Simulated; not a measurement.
**Surface bands of Cu(110), 9 layers, H below**

Wanted: the surface levels of Cu(110), 9 layers, H below, and its levels against the vacuum.

Calculated with an electronic-structure code; plane-wave DFT, PBE, built-in PAW, in the first sound run; inputs show where later runs differ.

## (1) Starting point

The cell holds 10 atoms: 9 Cu and 1 H. Cell: a = 3.610 Å, b = 2.553 Å, c = 29.111 Å, α = 90.0°, β = 90.0°, γ = 90.0°. Vacuum lies along c.

## (2) Relaxation

The structure is relaxed first, because levels and dipoles at a surface follow the positions of the outer atoms.

File input.yaml:

```yaml
crystal:
  lattice:
    - [3.61, 0.0, 0.0]
    - [0.0, 2.5526554801, 0.0]
    - [0.0, 0.0, 29.1106219203]
  atoms:
    - { symbol: Cu, position: [0.0, 0.0, 0.3400820507] }
    - { symbol: Cu, position: [0.5, 0.5, 0.3839261068] }
    - { symbol: Cu, position: [0.0, 0.0, 0.4277701629] }
    - { symbol: Cu, position: [0.5, 0.5, 0.471614219] }
    - { symbol: Cu, position: [0.0, 0.0, 0.515458275] }
    - { symbol: Cu, position: [0.5, 0.5, 0.5593023311] }
    - { symbol: Cu, position: [0.0, 0.0, 0.6031463872] }
    - { symbol: Cu, position: [0.5, 0.5, 0.6469904433] }
    - { symbol: Cu, position: [0.0, 0.0, 0.6908344994] }
    - { symbol: H, position: [0.5, 0.5, 0.3091655006] }
kpoints:
  mp_grid: { grid: [12, 16, 1] }
hamiltonian:
  xc: pbe
scf:
  occupations: { method: fermi_dirac, width: 0.1 }
  convergence: { dr2_threshold: 1.0e-08 }
efield:
  axis: 3
  dipole_correction: true
  ramp_position: 0.97
  ramp_width: 0.06
relax:
  f_tol: 0.01
  max_steps: 60
  constraints: [{ sites: [2, 3, 4, 5] }]
output:
  write_potential: true
  write_density: true
  volumetric_format: npy
```

Started as:

```console
> dft run input.yaml --threads 4 --pin off --max-ram 12288MiB --backend cpu --events-out ev --progress --plain --runs-dir out
```

Numbers of over 12 decimals in the logs are rounded to 6 here.

What it wrote:

```text
Engine: dft, aarch64-unknown-linux-gnu
Pseudopotentials: kind: paw
Pseudopotential: Cu, paw, valence charge 19, recommended cutoff 420 eV (normal), Cu.paw
Pseudopotential: H, paw, valence charge 1, recommended cutoff 420 eV (normal), H.paw
Functional definition: PBE
  parameter kappa = 0.804
  parameter beta = 0.066725
  exchange = pbe_x(kappa = kappa, mu = beta*pi^2/3)
  correlation = pbe_c(beta = beta)
Crystal: 10 atoms, lattice volume = 268.257 Å³
Basis set: ecut = 420 eV, 5257 PW (Γ), exchange–correlation on 50×36×400 points (8 copies of the dense FFT grid, shifted against one another)
Bands: 104, of which v1, the nominal top of the filled ones, is band 86 counted from 1 (85 counted from 0)
Symmetry: 4 space group operations
Space group: Pmm2 (ITA 25), of the structure as read, at distance tolerance 6.4e-5 Å
k-points: 63 of 192
Non-local potential: Cu, projectors of the file, l = 0: 3, l = 1: 2, l = 2: 3, l = 3: 1
Non-local potential: H, projectors of the file, l = 0: 2, l = 1: 1
PAW form: soft (Blöchl's): semilocal exchange-correlation on the pseudo side does not see the compensation charge
PAW one-centre angular grid: Cu, 590 points (default); XC on 64 Gauss nodes
PAW one-centre angular grid: H, 110 points (default); XC on 64 Gauss nodes
Initial density: superposition of atomic densities (neutral atoms: chi_scale 0, normalization atom), corrected by the library's trained network
Initial wavefunctions: pseudopotential atomic-orbital guess
Functional: x = pbe(κ = 0.804, μ = 0.219515), c = pbe(β = 0.066725)
SCF iter   1: F=—  HF=-59639.997905 eV  |F-HF|=—  |Δ(HF+E_count)|=         —  Δρ=5.36e-3  dr2=1.28e0  ethr=1.77e-3  p=0.015 e·Å  D=1.04e-2 V/Å  ΔV_dip=-0.30 eV  dr2_dipole=4.84e-1  V_vac-E_F(+/−)=4.31/4.62 eV  ⟨swp⟩=7.0  Hψ=26963  notcnv=0  defer=266
efield: sawtooth ramp at fractional position 0.9700 (set: `efield.ramp_position`, or a place that a band, a saddle search or an elastic batch's reference lends), width 0.0600; the density the first Hamiltonian is built on has a dipole p = 0.015 e·Å; the dipole correction subtracts the counter field D = 1.04e-2 V/Å, which shifts the + side's vacuum level by -0.30 eV against the − side's; the planar-averaged density in the ramp window peaks in size at 1.7e-5 e/Å³
preconditioner: auto → LDOS  [metal: Δε(μ)=0.015 eV  Ē_g=8.442 eV  σ=0.100 eV  W_gap=0.04  n_scr=66 (ndim 8)  ℏωp=22.7 eV  f_vac=0.552  D(μ)=3.32/eV (n_scr^D=12)  β→1.0]
SCF iter   2: F=—  HF=-59639.968269 eV  |F-HF|=—  |Δ(HF+E_count)|=   2.96e-2  Δρ=2.77e-3  dr2=1.34e-2  ethr=7.45e-4  p=0.028 e·Å  D=1.90e-2 V/Å  ΔV_dip=-0.55 eV  dr2_dipole=1.62e-4  V_vac-E_F(+/−)=4.37/4.92 eV  ⟨swp⟩=2.5  Hψ=8029  notcnv=0  defer=411
SCF iter   3: F=—  HF=-59639.973941 eV  |F-HF|=—  |Δ(HF+E_count)|=   5.67e-3  Δρ=3.47e-3  dr2=1.84e-2  ethr=7.77e-6  p=0.028 e·Å  D=1.88e-2 V/Å  ΔV_dip=-0.55 eV  dr2_dipole=5.59e-4  V_vac-E_F(+/−)=4.37/4.92 eV  ⟨swp⟩=2.1  Hψ=12046  notcnv=0  defer=411
SCF iter   4: F=—  HF=-59639.971243 eV  |F-HF|=—  |Δ(HF+E_count)|=   2.70e-3  Δρ=1.68e-3  dr2=5.03e-3  ethr=7.77e-6  p=0.028 e·Å  D=1.87e-2 V/Å  ΔV_dip=-0.54 eV  dr2_dipole=7.64e-6  V_vac-E_F(+/−)=4.37/4.91 eV  ⟨swp⟩=2.1  Hψ=11728  notcnv=0  defer=411
SCF iter   5: F=—  HF=-59639.970299 eV  |F-HF|=—  |Δ(HF+E_count)|=   9.44e-4  Δρ=5.45e-4  dr2=5.20e-4  ethr=2.92e-6  p=0.028 e·Å  D=1.89e-2 V/Å  ΔV_dip=-0.55 eV  dr2_dipole=6.99e-8  V_vac-E_F(+/−)=4.38/4.93 eV  ⟨swp⟩=2.3  Hψ=9283  notcnv=0  defer=411
SCF iter   6: F=—  HF=-59639.970202 eV  |F-HF|=—  |Δ(HF+E_count)|=   9.75e-5  Δρ=1.48e-4  dr2=5.08e-5  ethr=3.02e-7  p=0.028 e·Å  D=1.89e-2 V/Å  ΔV_dip=-0.55 eV  dr2_dipole=1.04e-6  V_vac-E_F(+/−)=4.38/4.93 eV  ⟨swp⟩=2.0  Hψ=9946  notcnv=0  defer=410
SCF iter   7: F=—  HF=-59639.970196 eV  |F-HF|=—  |Δ(HF+E_count)|=   6.07e-6  Δρ=8.65e-5  dr2=1.55e-5  ethr=2.96e-8  p=0.028 e·Å  D=1.89e-2 V/Å  ΔV_dip=-0.55 eV  dr2_dipole=1.09e-6  V_vac-E_F(+/−)=4.38/4.93 eV  ⟨swp⟩=3.3  Hψ=13815  notcnv=0  defer=410
SCF iter   8: F=—  HF=-59639.970179 eV  |F-HF|=—  |Δ(HF+E_count)|=   1.63e-5  Δρ=2.13e-5  dr2=1.34e-6  ethr=9.04e-9  p=0.028 e·Å  D=1.89e-2 V/Å  ΔV_dip=-0.55 eV  dr2_dipole=2.15e-11  V_vac-E_F(+/−)=4.39/4.93 eV  ⟨swp⟩=2.0  Hψ=8547  notcnv=0  defer=410
SCF iter   9: F=—  HF=-59639.969942 eV  |F-HF|=—  |Δ(HF+E_count)|=   2.37e-4  Δρ=1.56e-5  dr2=4.22e-7  ethr=7.78e-10  p=0.028 e·Å  D=1.88e-2 V/Å  ΔV_dip=-0.55 eV  dr2_dipole=4.95e-9  V_vac-E_F(+/−)=4.39/4.94 eV  ⟨swp⟩=2.0  Hψ=10132  notcnv=0  defer=406
SCF iter  10: F=—  HF=-59639.969943 eV  |F-HF|=—  |Δ(HF+E_count)|=   9.26e-7  Δρ=6.67e-6  dr2=1.19e-7  ethr=2.45e-10  p=0.028 e·Å  D=1.88e-2 V/Å  ΔV_dip=-0.55 eV  dr2_dipole=1.35e-8  V_vac-E_F(+/−)=4.39/4.93 eV  ⟨swp⟩=2.0  Hψ=9127  notcnv=0  defer=406
SCF iter  11: F=—  HF=-59639.969943 eV  |F-HF|=—  |Δ(HF+E_count)|=   4.54e-7  Δρ=2.43e-6  dr2=2.07e-8  ethr=6.94e-11  p=0.028 e·Å  D=1.88e-2 V/Å  ΔV_dip=-0.55 eV  dr2_dipole=9.26e-10  V_vac-E_F(+/−)=4.39/4.93 eV  ⟨swp⟩=2.1  Hψ=9077  notcnv=0  defer=406
SCF iter  12: F=-59639.969944 eV  HF=-59639.969944 eV  |F-HF|=2.19e-8  |Δ(HF+E_count)|=   7.69e-8  Δρ=1.66e-6  dr2=8.01e-9  ethr=5.81e-12  p=0.028 e·Å  D=1.88e-2 V/Å  ΔV_dip=-0.55 eV  dr2_dipole=7.56e-11  V_vac-E_F(+/−)=4.39/4.93 eV  ⟨swp⟩=9.1  Hψ=42312  notcnv=0
SCF 1 converged in 12 iterations: F = -59639.969944 eV  dr2 = 8.01e-9
  greatest PAW one-centre occupation: 1.000 electrons in one spin orbital (limit 2), on the Cu atom at site 0 (counted from 0), in its partial waves of l = 0
relax step   1: F+E_penalty+E_count = -59639.96994356 eV  Δ(F+E_penalty+E_count) = +0.000e0 eV  max|allowed force component| = 1.239e0 eV/Å  Δτ_max = 0.0000 Å  (12 SCF iters, accepted)
Initial density: handed on by an earlier stage of this run
Initial wavefunctions: those handed on with the density
iter 1 solved again at ethr=8.85e-5 eV; its pass at ethr=3.10e-3 eV (dr2=1.52e-1 eV) is discarded
SCF iter   1: F=—  HF=-59640.263838 eV  |F-HF|=—  |Δ(HF+E_count)|=         —  Δρ=4.09e-3  dr2=9.60e-2  ethr=8.85e-5  p=0.028 e·Å  D=1.88e-2 V/Å  ΔV_dip=-0.55 eV  dr2_dipole=3.99e-2  V_vac-E_F(+/−)=4.36/4.91 eV  ⟨swp⟩=1.9  Hψ=22896  notcnv=0  defer=460
[...]
relax step   4: F+E_penalty+E_count = -59640.45595923 eV  Δ(F+E_penalty+E_count) = -1.567e-2 eV  max|allowed force component| = 7.236e-2 eV/Å  Δτ_max = 0.1356 Å  (12 SCF iters, accepted)
SCF iter   1: F=—  HF=-59640.460247 eV  |F-HF|=—  |Δ(HF+E_count)|=         —  Δρ=1.61e-3  dr2=4.94e-3  ethr=4.98e-5  p=-0.012 e·Å  D=-8.18e-3 V/Å  ΔV_dip=0.24 eV  dr2_dipole=2.56e-5  V_vac-E_F(+/−)=4.35/4.11 eV  ⟨swp⟩=3.5  Hψ=12796  notcnv=0  defer=480
efield: sawtooth ramp at fractional position 0.9700 (set: `efield.ramp_position`, or a place that a band, a saddle search or an elastic batch's reference lends), width 0.0600; the density the first Hamiltonian is built on has a dipole p = -0.012 e·Å; the dipole correction subtracts the counter field D = -8.18e-3 V/Å, which shifts the + side's vacuum level by +0.24 eV against the − side's; the planar-averaged density in the ramp window peaks in size at 9.5e-6 e/Å³
preconditioner: auto → LDOS  [metal: Δε(μ)=0.012 eV  Ē_g=8.552 eV  σ=0.100 eV  W_gap=0.03  n_scr=66 (ndim 8)  ℏωp=22.7 eV  f_vac=0.560  D(μ)=3.13/eV (n_scr^D=12)  β→1.0]
SCF iter   2: F=—  HF=-59640.458791 eV  |F-HF|=—  |Δ(HF+E_count)|=   1.46e-3  Δρ=1.03e-3  dr2=3.11e-3  ethr=2.87e-6  p=-0.012 e·Å  D=-8.31e-3 V/Å  ΔV_dip=0.24 eV  dr2_dipole=4.17e-4  V_vac-E_F(+/−)=4.35/4.11 eV  ⟨swp⟩=2.9  Hψ=13557  notcnv=0  defer=466
SCF iter   3: F=—  HF=-59640.458621 eV  |F-HF|=—  |Δ(HF+E_count)|=   1.71e-4  Δρ=1.17e-3  dr2=2.82e-3  ethr=1.81e-6  p=-0.011 e·Å  D=-7.73e-3 V/Å  ΔV_dip=0.23 eV  dr2_dipole=3.51e-4  V_vac-E_F(+/−)=4.35/4.13 eV  ⟨swp⟩=2.2  Hψ=11448  notcnv=0  defer=466
SCF iter   4: F=—  HF=-59640.458200 eV  |F-HF|=—  |Δ(HF+E_count)|=   4.21e-4  Δρ=2.45e-4  dr2=2.37e-4  ethr=1.64e-6  p=-0.012 e·Å  D=-7.86e-3 V/Å  ΔV_dip=0.23 eV  dr2_dipole=6.85e-5  V_vac-E_F(+/−)=4.35/4.12 eV  ⟨swp⟩=2.0  Hψ=8555  notcnv=0  defer=466
SCF iter   5: F=—  HF=-59640.458208 eV  |F-HF|=—  |Δ(HF+E_count)|=   8.16e-6  Δρ=2.68e-4  dr2=1.23e-4  ethr=1.38e-7  p=-0.012 e·Å  D=-7.88e-3 V/Å  ΔV_dip=0.23 eV  dr2_dipole=6.82e-6  V_vac-E_F(+/−)=4.35/4.12 eV  ⟨swp⟩=2.1  Hψ=9288  notcnv=0  defer=466
SCF iter   6: F=—  HF=-59640.458181 eV  |F-HF|=—  |Δ(HF+E_count)|=   2.69e-5  Δρ=4.91e-5  dr2=5.29e-6  ethr=7.14e-8  p=-0.012 e·Å  D=-7.87e-3 V/Å  ΔV_dip=0.23 eV  dr2_dipole=7.51e-7  V_vac-E_F(+/−)=4.35/4.12 eV  ⟨swp⟩=2.0  Hψ=8858  notcnv=0  defer=466
SCF iter   7: F=—  HF=-59640.457947 eV  |F-HF|=—  |Δ(HF+E_count)|=   2.34e-4  Δρ=1.58e-5  dr2=4.02e-7  ethr=3.08e-9  p=-0.012 e·Å  D=-7.87e-3 V/Å  ΔV_dip=0.23 eV  dr2_dipole=5.28e-10  V_vac-E_F(+/−)=4.35/4.12 eV  ⟨swp⟩=2.3  Hψ=11531  notcnv=0  defer=466
SCF iter   8: F=—  HF=-59640.457947 eV  |F-HF|=—  |Δ(HF+E_count)|=   5.00e-7  Δρ=8.40e-6  dr2=1.45e-7  ethr=2.34e-10  p=-0.012 e·Å  D=-7.87e-3 V/Å  ΔV_dip=0.23 eV  dr2_dipole=8.11e-9  V_vac-E_F(+/−)=4.35/4.12 eV  ⟨swp⟩=2.4  Hψ=9286  notcnv=0  defer=466
SCF iter   9: F=—  HF=-59640.457948 eV  |F-HF|=—  |Δ(HF+E_count)|=   3.95e-7  Δρ=2.70e-6  dr2=2.32e-8  ethr=8.46e-11  p=-0.012 e·Å  D=-7.88e-3 V/Å  ΔV_dip=0.23 eV  dr2_dipole=3.58e-9  V_vac-E_F(+/−)=4.35/4.12 eV  ⟨swp⟩=2.1  Hψ=9201  notcnv=0  defer=466
SCF iter  10: F=-59640.457948 eV  HF=-59640.457948 eV  |F-HF|=3.76e-8  |Δ(HF+E_count)|=   1.32e-8  Δρ=1.42e-6  dr2=5.38e-9  ethr=5.81e-12  p=-0.012 e·Å  D=-7.88e-3 V/Å  ΔV_dip=0.23 eV  dr2_dipole=8.25e-11  V_vac-E_F(+/−)=4.35/4.12 eV  ⟨swp⟩=9.1  Hψ=43669  notcnv=0
SCF 5 converged in 10 iterations: F = -59640.457948 eV  dr2 = 5.38e-9
relax step   5: F+E_penalty+E_count = -59640.45794778 eV  Δ(F+E_penalty+E_count) = -1.989e-3 eV  max|allowed force component| = 8.681e-3 eV/Å  Δτ_max = 0.0314 Å  (10 SCF iters, accepted)
NSCF: frozen V_eff on 63 k-points
the search or the solves at the SCF's close may have found levels that the self-consistency loop had missed (the run counts none). By its estimate they hold under 1e-12 electrons; where the run keeps them, the occupations were computed again with them
the band table was solved once a step of the walk had ended and its energy, with any forces and stress, was formed, with the checks that follow a solve (34650 applications of the Hamiltonian). They found nothing against the state; the energy, forces and stress were not computed again (output.eigenvalues in the input reference)
WARN: The output density's exchange-correlation potential varies sharply where the density is thin. Do not read a vacuum level from v_tot or v_xc, or from such a field of the output density. On a cell that repeats whose density bears no net charge and no dipole along the vacuum's axis use v_es (v_loc + v_h of the components); under efield.dipole_correction with no amplitude use v_es + v_field, which holds any externa [...]
SCF converged after 10 iterations
Free energy (F): -59640.457948 eV
Harris-Foulkes:  -59640.457948 eV  (|F-HF|=3.76e-8)
Internal energy: -59640.356462 eV  (E = F + TS)
E sigma→0 (E₀):  -59640.407205 eV
Entropy (-TS):   -0.101486 eV (-10.149 meV/atom)
Fermi energy:    4.217011 eV
Dipole field:    D = -0.007887 V/Å  (p = -0.011692 e·Å, saw-weighted, corrected)
Work function:   Φ+ = 4.3505 eV   Φ− = 4.1209 eV
Levels:          The Fermi level and band energies are counted from a zero that moves with the ramp; work functions are not
--- Per-component energies (eV) ---
  E_band       = -5374.723837
  E_kinetic    = 2709.942588
  E_local      = -550018.892289  (includes V_loc(G=0)·N_el)
  E_nonlocal   = 3519.173161
  E_hartree    = 271771.855475
  E_xc         = -811.089878
  E_vxc        = -1046.408351  (∫ρ·V_xc dr)
  E_paw        = -14974.821758  (= ΣΔE_a)
  E_vpaw       = -4082.836373  (= ΣTr[D̂ρ^β])
  E_aug_tail   = 0.001527  (compensation charges beyond the density's cutoff)
  E_efield     = 0.000046  (sawtooth field / dipole correction)
  E_vefield    = 0.559282  (∫n·V_field dr)
  E_ewald      = 228163.474667
  E_smearing   = -0.101486  (= −TS)
  E_closure    = -0.000000  (closes the sum)
  Σ components = -59640.457948   (vs F -59640.457948, Δ=0.00e0)
--- Forces (eV/Å), atoms counted from 1 ---
  atom   1  Cu    -0.00000000     0.00000000    -0.00370853
  atom   2  Cu     0.00000000     0.00000000     0.00246809
  atom   3  Cu     0.00000000     0.00000000     0.06162387
  atom   4  Cu    -0.00000000     0.00000000    -0.18290003
  atom   5  Cu     0.00000000     0.00000000     0.06837962
  atom   6  Cu     0.00000000     0.00000000     0.05660358
  atom   7  Cu    -0.00000000     0.00000000    -0.00311041
  atom   8  Cu     0.00000000     0.00000000     0.00868050
  atom   9  Cu    -0.00000000     0.00000000    -0.00544157
  atom  10  H     -0.00000000     0.00000000    -0.00260816
  max |Σ_I F_I| component: 1.30e-5 eV/Å
--- Band table (eV; the first three rows and the last of 63) ---
  k-point 0: bands = [... 82 lower, 2.6197, 2.6782, 2.8417, 3.0287, 4.1151, 5.8700, 6.1348, 7.3067, ... 14 higher]
  k-point 1: bands = [... 82 lower, 2.6079, 2.6757, 2.8106, 3.0630, 4.1852, 5.9570, 6.3548, 7.4712, ... 14 higher]
  k-point 2: bands = [... 82 lower, 2.6052, 2.6666, 2.7994, 3.1589, 4.3915, 6.2109, 6.9421, 7.7335, ... 14 higher]
  k-point 62: bands = [... 82 lower, 3.8201, 4.7714, 4.9579, 5.0965, 6.4177, 6.6382, 8.0278, 8.0794, ... 14 higher]
--- Relaxed structure (5 steps of the walk, 5 accepted, 0 SCFs on fresh bases) ---
  F+E_penalty+E_count = -59640.45794778 eV   max|allowed force component| = 8.681e-3 eV/Å
  atoms:
    - { symbol: Cu, position: [-1.090483706449783e-18, 0.0, 0.339270] }
    - { symbol: Cu, position: [0.5, 0.5, 0.382338] }
    - { symbol: Cu, position: [0.0, 0.0, 0.427770] }
    - { symbol: Cu, position: [0.5, 0.5, 0.471614] }
    - { symbol: Cu, position: [0.0, 0.0, 0.515458] }
    - { symbol: Cu, position: [0.5, 0.5, 0.559302] }
    - { symbol: Cu, position: [2.6090907698157594e-19, 0.0, 0.603341] }
    - { symbol: Cu, position: [0.5, 0.5, 0.649038] }
    - { symbol: Cu, position: [-2.201161642655523e-18, 0.0, 0.689195] }
    - { symbol: H, position: [0.5, 0.5, 0.326300] }
```

It took 5.3 min on 4 threads of Arm Neoverse V1, shared host; peak memory 1.6 GiB; 21 min of CPU time.

The steps of the relaxation:

```csv
step,energy less that of the first step (eV),largest force component (eV/Å)
1,0.0000,1.2393
2,-0.2816,1.0271
3,-0.4703,0.2973
4,-0.4860,0.0724
5,-0.4880,0.0087
```

The run keeps the 4 symmetry operations that it works with, so distortions that break them were not tested.

The atoms that moved most (Å):

```csv
atom,dx,dy,dz,length
H10,0.000,0.000,0.499,0.499
Cu8,0.000,0.000,0.060,0.060
Cu9,0.000,0.000,-0.048,0.048
Cu2,0.000,0.000,-0.046,0.046
Cu1,0.000,0.000,-0.024,0.024
Cu7,0.000,0.000,0.006,0.006
```

Final coordinates:

```cif
data_structure
_symmetry_space_group_name_H-M 'P 1'
_symmetry_Int_Tables_number 1
_cell_length_a 3.6100
_cell_length_b 2.5527
_cell_length_c 29.1106
_cell_angle_alpha 90.000
_cell_angle_beta 90.000
_cell_angle_gamma 90.000
_cell_volume 268.26
loop_
_atom_site_label
_atom_site_type_symbol
_atom_site_fract_x
_atom_site_fract_y
_atom_site_fract_z
_atom_site_occupancy
Cu1 Cu 0.00000 0.00000 0.33927 1
Cu2 Cu 0.50000 0.50000 0.38234 1
Cu3 Cu 0.00000 0.00000 0.42777 1
Cu4 Cu 0.50000 0.50000 0.47161 1
Cu5 Cu 0.00000 0.00000 0.51546 1
Cu6 Cu 0.50000 0.50000 0.55930 1
Cu7 Cu 0.00000 0.00000 0.60334 1
Cu8 Cu 0.50000 0.50000 0.64904 1
Cu9 Cu 0.00000 0.00000 0.68920 1
H10 H 0.50000 0.50000 0.32630 1
```

This step gave:

| Property | Result |
| --- | --- |
| energy at zero smearing | -59640.4072 eV |
| work function, upper face | 4.350 eV |
| work function, lower face | 4.121 eV |
| dipole along the normal | -0.01169 e·Å |
| step between the vacuum levels | 0.2296 eV |

The relaxation took 5 steps and lowered the energy by 0.49 eV; the largest force on the free atoms ends at 0.0087 eV/Å.

The work function of the upper face is 4.35 eV.

(Part 1 of 3 ends here.)

[Logs are printed without paths, hosts, clocks, repeated set-up lines and the standing remarks that a program may print on its own settings, such as how far it seeks lower states.]

[Hosts, paths, dates, database ids (printed as entryN), source tags and the programs' standing remarks are cut or masked in the printed files.]

[Maps of the electrostatic potential energy from the program leave out the sawtooth potential of an applied field or a dipole correction, so their vacuum need not be flat; planar profiles and work functions include it.]
